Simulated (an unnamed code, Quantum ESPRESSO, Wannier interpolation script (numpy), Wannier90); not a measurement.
# Berry curvature and Hall response of 1T MoClI monolayer, part 3 of 4

Aim: the intrinsic anomalous Hall and Nernst conductivities of 1T MoClI monolayer, and how far they are converged.

Quantum ESPRESSO and Wannier90; PBE with U = 1 eV on Mo, plane waves, spinors with spin–orbit coupling; Wannier interpolation.

So far. Step 4 (Self-consistent run): The run ends ferromagnetic, in the typed pattern.

**11. Berry-phase sums**

Level of this step: Wannier interpolation of PBE+U plane-wave DFT on spinors with spin-orbit coupling, PseudoDojo norm-conserving fully relativistic potentials; rigid bands, intrinsic parts; majority spin along the axis (Wannier interpolation script (numpy)).

The Berry curvature peaks sharply where spin–orbit coupling splits states near the Fermi energy, so the sum is repeated on finer meshes, and a temperature smooths the occupation step.

A script takes Wannier90's subspace and gauge as they are, with no iterations of its own, and reads the exact spin matrices. Pairs of states closer than 0.02 eV are damped in the spin and orbital sums (the key broadening serves the optics alone). Meshes are rounded to multiples of the Wannier mesh, and the results are averaged over the point group, which imposes its zeros and equalities. The cell holds 16.1 Å along the normal, vacuum included. Logs give S/cm of that cell; tables and results give the sheet's conductance, and components with a current or field along the normal have no meaning. The axis is that of the majority spin, which the programs print as a positive magnetization.

Contents of berry.in:

```
seed = w
model = wannier90
reduce_mesh = true
fermi_energy = 1.23927
temperature = 300
threads = 4
electrons = 20
moments = -0.000 0.000 1.514  0.000 -0.000 0.023  0.000 -0.000 -0.001
meshes = 48 48 1  104 104 1  160 160 1
outer_window = -16.23 18.09
frozen_window = -16.23 3.42
broadening = 0.2
plane = -0.5 -0.5 -0.0  1 0 0  0 1 0
plane_points = 61
node_window = 0.2
node_mesh = 14
```

On the command line:

```
python berry.py berry.in
```

Output:

```text
Wannier interpolation of Berry-phase quantities

 bands 94, functions 28, k-points 16 (4 4 1), neighbours 8
 states in the outer window: 80 to 93; frozen: 25 to 27
 subspace: Omega_I = 33.8010 A^2 [...]; least singular value of the projections 1.75e-01; [...]; share on the trial orbitals 0.9244
 total spread 39.1875 A^2
   n      centre (A)                     spread (A^2)
   1    0.0000    0.0011    7.1218     3.0513
   2    0.0000    0.0027    6.8370     1.7445
   3    0.0000    0.0018    8.2321     1.3671
   4    0.0001    0.0143    8.2843     1.5322
   5    0.0000    0.0098    8.1223     1.4893
   6    0.0000    0.0200    8.1061     1.5903
[...]
sums are averaged over 6 operations of the point group (3 with time reversal)
 Fermi level of the model for 20 electrons at 300 K: 1.2493 eV (+10 meV from the typed one)
 model ready after 1 s

 anomalous Hall conductivity at the Fermi level (S/cm)
   mesh            T = 0: yz          zx          xy    |  T: yz          zx          xy       seconds   points summed
   48   48    1          0.0         0.0       -85.9  |         0.0         0.0       -81.1       0.9      2304
  104  104    1          0.0         0.0       -79.9  |         0.0         0.0       -77.2       0.8      2016
  160  160    1          0.0         0.0       -71.5  |         0.0         0.0       -77.3       1.7      4592
 mesh 48 48 1: spin Hall z:xy x:yz y:zx     -40.9      -1.9      -2.5; orbital      -5.8     -53.0      -0.9; Nernst   0.000   0.000  -0.220
 mesh 104 104 1: spin Hall z:xy x:yz y:zx     -39.9      -1.9      -2.5; orbital      -9.0     -53.1       2.2; Nernst   0.000   0.000  -0.208
 mesh 160 160 1: spin Hall z:xy x:yz y:zx     -39.9      -1.9      -2.5; orbital      -9.0     -53.1       2.2; Nernst   0.000   0.000  -0.210
 largest part removed by the averaging on the shifted mesh 48 48 1 (noise of model and mesh): ahc 0, shc 0, ohc 5

 at the Fermi level, T = 300 K: states below 20.000, density of states 0.938 /eV a cell
 anomalous Nernst conductivity yz zx xy (A/(m K)):     0.000     0.000    -0.210
 plasma energies xx yy zz (eV):    1.502    1.502    0.000
 spin moment of the model (muB):    0.000    0.000    1.997
 orbital moment about the atoms (muB):   0.0000   0.0000   0.0635
 spin Hall conductivity ((hbar/e) S/cm); rows current, columns field
   x         0.4        0.0        0.0
             0.0       -0.4       -1.9
             0.0        2.5        0.0
   y         0.0       -0.4        1.9
            -0.4        0.0        0.0
            -2.5        0.0        0.0
   z         0.0      -39.9        0.0
            39.9        0.0        0.0
             0.0        0.0        0.0
 orbital (atom-centred) Hall conductivity ((hbar/e) S/cm); rows current, columns field
   x        74.4        0.0        0.0
             0.0      -74.4      -53.1
             0.0       -2.2        0.0
   y         0.0      -74.4       53.1
           -74.4        0.0        0.0
             2.2        0.0        0.0
   z         0.0       -9.0        0.0
             9.0        0.0        0.0
             0.0        0.0        0.0
[...]
curvature map on 61 x 61 points: largest |Omega| x y z (A^2)        1.6        1.8       81.8

 touching points of neighbouring bands within 0.2 eV: 0 found (0 s; the search isn't exhaustive)
    k (fractional)              lower band  E-EF (eV)  Chern number

 done after 6 s
```

Elapsed: 6.4 s, on 4 threads of Arm Neoverse V2, shared host; peak memory 0.14 GiB.

The model follows the run's bands within 1.5 eV of the Fermi energy to 20 meV r.m.s. and 91 meV at worst, inside the 50 and 400 meV that were set as limits.

On the meshes from coarse to fine the Hall conductance at 300 K reads -0.338, -0.321 and -0.322 e²/h. The last step changes it by under 1 %, so at the Fermi energy the sum has settled for this model.

On the meshes from coarse to fine the spin Hall component z:xy at 300 K reads -0.170, -0.166 and -0.166 (hbar/e) e²/h. The last step changes it by under 1 %, so at the Fermi energy the sum has settled for this model.

T = 300 K, mesh [160, 160, 1]. Anomalous Hall conductivity, xy against shift of the Fermi energy, zero at the neutral filling:

```
shift of the Fermi energy (eV)  anomalous Hall conductivity, xy (e²/h)
                         -1.50                                   0.246
                         -1.40                                   0.467
                         -1.35                                   0.506
                         -1.25                                   0.139
                         -1.20                                   0.149
                         -1.10                                   0.423
                         -1.00                                   0.038
                         -0.95                                   0.009
                         -0.85                                   0.002
                         -0.75                                  -0.001
                         -0.70                                  -0.003
                         -0.60                                  -0.006
                         -0.55                                  -0.008
                         -0.45                                  -0.063
                         -0.35                                  -0.264
                         -0.30                                  -0.231
                         -0.20                                  -0.194
                         -0.10                                  -0.418
                         -0.05                                  -0.395
                          0.00                                  -0.322
                          0.05                                  -0.275
                          0.10                                  -0.269
                          0.20                                  -0.336
                          0.30                                  -0.477
                          0.35                                  -0.545
                          0.45                                  -0.681
                          0.55                                  -0.984
                          0.60                                   -1.15
                          0.70                                  -0.422
                          0.75                                  -0.058
                          0.85                                  -0.494
                          0.95                                   -1.19
                          1.00                                   -1.53
                          1.10                                   -1.68
                          1.20                                  -0.403
                          1.25                                  -0.161
                          1.35                                    0.06
                          1.40                                   0.377
                          1.50                                   0.514
```

T = 300 K, mesh [160, 160, 1]. Anomalous Nernst conductivity, xy against shift of the Fermi energy, zero at the neutral filling:

shift of the Fermi energy (eV), anomalous Nernst conductivity, xy (nA/K) and a bar from the least value:
```
    -1.50      -0.37 ###############
    -1.40      -0.47 ###############
    -1.30       1.04 ########################
    -1.20      -1.05 ###########
    -1.10       0.99 ########################
    -1.00       0.41 ####################
    -0.90       0.02 ##################
    -0.80       0.01 ##################
    -0.65       0.01 ##################
    -0.55       0.03 ##################
    -0.45       0.46 ####################
    -0.35       0.13 ##################
    -0.25      -0.12 #################
    -0.15       0.67 ######################
    -0.05      -0.29 ################
     0.00      -0.34 ###############
     0.05      -0.14 #################
     0.15       0.19 ###################
     0.25       0.40 ####################
     0.35       0.35 ####################
     0.45       0.64 ######################
     0.55       0.84 #######################
     0.65      -2.21 ####
     0.80       1.35 ##########################
     0.90       1.97 ##############################
     1.00       1.91 ##############################
     1.10      -2.79 
     1.20      -2.29 ###
     1.30      -0.61 ##############
     1.40      -1.36 #########
     1.50      -0.30 ################
```

Bands and moments of 0 K. Table of anomalous Nernst conductivity, xy by T:

```
T (K)  anomalous Nernst conductivity, xy (nA/K)
   50                                    -0.081
  100                                    -0.155
  150                                    -0.223
  200                                    -0.279
  300                                    -0.339
  400                                    -0.324
  500                                    -0.261
```

T = 300 K, mesh [160, 160, 1]. The spin Hall conductivity, z:xy by shift of the Fermi energy, zero at the neutral filling:

```
shift of the Fermi energy (eV)  spin Hall conductivity, z:xy ((hbar/e) e²/h)
                         -1.50                                        -0.127
                         -1.35                                         -0.26
                         -1.20                                        -0.096
                         -1.05                                        -0.089
                         -0.95                                        -0.007
                         -0.80                                        -0.007
                         -0.65                                        -0.012
                         -0.50                                         -0.02
                         -0.35                                        -0.139
                         -0.20                                        -0.109
                         -0.05                                        -0.202
                          0.00                                        -0.166
                          0.05                                        -0.144
                          0.20                                        -0.176
                          0.35                                        -0.281
                          0.50                                        -0.407
                          0.65                                        -0.587
                          0.80                                        -0.581
                          0.95                                          0.06
                          1.05                                         0.535
                          1.20                                         0.195
                          1.35                                        -0.148
                          1.50                                         0.077
```

Sign(Ω) log10(1 + |Ω|/Å²), Ω along z of the filled states over k along [1.0, 0.0, 0.0] and k along [0.0, 1.0, 0.0].

Values, 12 rows by 16 columns, each cell a mean:
```
 0.04  0.01 -0.03 -0.03  0.07 -0.04 -0.05  0.00  0.07  0.14  0.19  0.16  0.04  0.19  0.13  0.07
 0.08  0.01 -0.02 -0.05  0.53  0.63 -0.01  0.01  0.06  0.13  0.19  0.07 -0.20 -0.14  0.13  0.15
 0.27  0.13  0.05 -0.02  0.04  0.81  0.33  0.01  0.05  0.10  0.21  0.19 -0.15 -0.19 -0.13  0.16
 0.35  0.17 -0.15 -0.15 -0.08  0.21  0.32  0.11 -0.04 -0.13 -0.11  0.27  0.21  0.11  0.12  0.22
 0.16  0.14 -0.15 -0.75 -0.55  0.28  0.42  0.37  0.12 -0.37 -0.80  0.01  0.15  0.11  0.10  0.13
 0.05  0.03  0.00 -0.08 -0.29  0.29  0.44  0.12  0.27  0.49 -0.32  0.06  0.12  0.07  0.05  0.05
 0.03  0.02 -0.02 -0.08 -0.08  0.21  0.45  0.33  0.24  0.41  0.36  0.20  0.09  0.05  0.03  0.02
-0.02  0.02  0.01 -0.03  0.24  0.74  0.44  0.38  0.48  0.55  0.33  0.33  0.63  0.48  0.01 -0.06
-0.05  0.05  0.06  0.03  0.43  0.75  0.19  0.00 -0.18 -0.18 -0.49  0.02  0.19  0.59  0.57 -0.06
-0.02  0.12  0.18  0.14  0.02 -0.03 -0.02 -0.01  0.02 -0.30 -0.73 -0.01  0.05 -0.01 -0.02 -0.05
-0.01  0.05  0.17  0.19  0.08 -0.05 -0.05  0.00  0.04  0.09 -0.07  0.06  0.13  0.07  0.05  0.01
 0.03  0.00 -0.01  0.05  0.02 -0.06 -0.05 -0.01  0.06  0.12  0.21  0.35  0.28  0.13  0.08  0.05
```
Columns: k along [1.0, 0.0, 0.0] from -0.5 to 0.5; rows upwards: k along [0.0, 1.0, 0.0] from -0.5 to 0.5.

[end of part 3 of 4]

[Logs and program files are shortened in this print: banners, set-up blocks, solver, clock and traceback lines can be left out without a mark of their own.]

[Logs are printed without paths, hosts, clocks, repeated set-up lines and the standing remarks that a program may print on its own settings, such as how far it seeks lower states.]

[Hosts, paths, dates, database ids (printed as entryN), source tags and the programs' standing remarks are cut or masked in the printed files.]

[Where a cell is said to come from a database of computed structures, the database is the Materials Project.]

[Lattice constants of own cells that a recipe calls measured were typed without a cited source.]

[This study's Quantum ESPRESSO runs used version 7.5.]
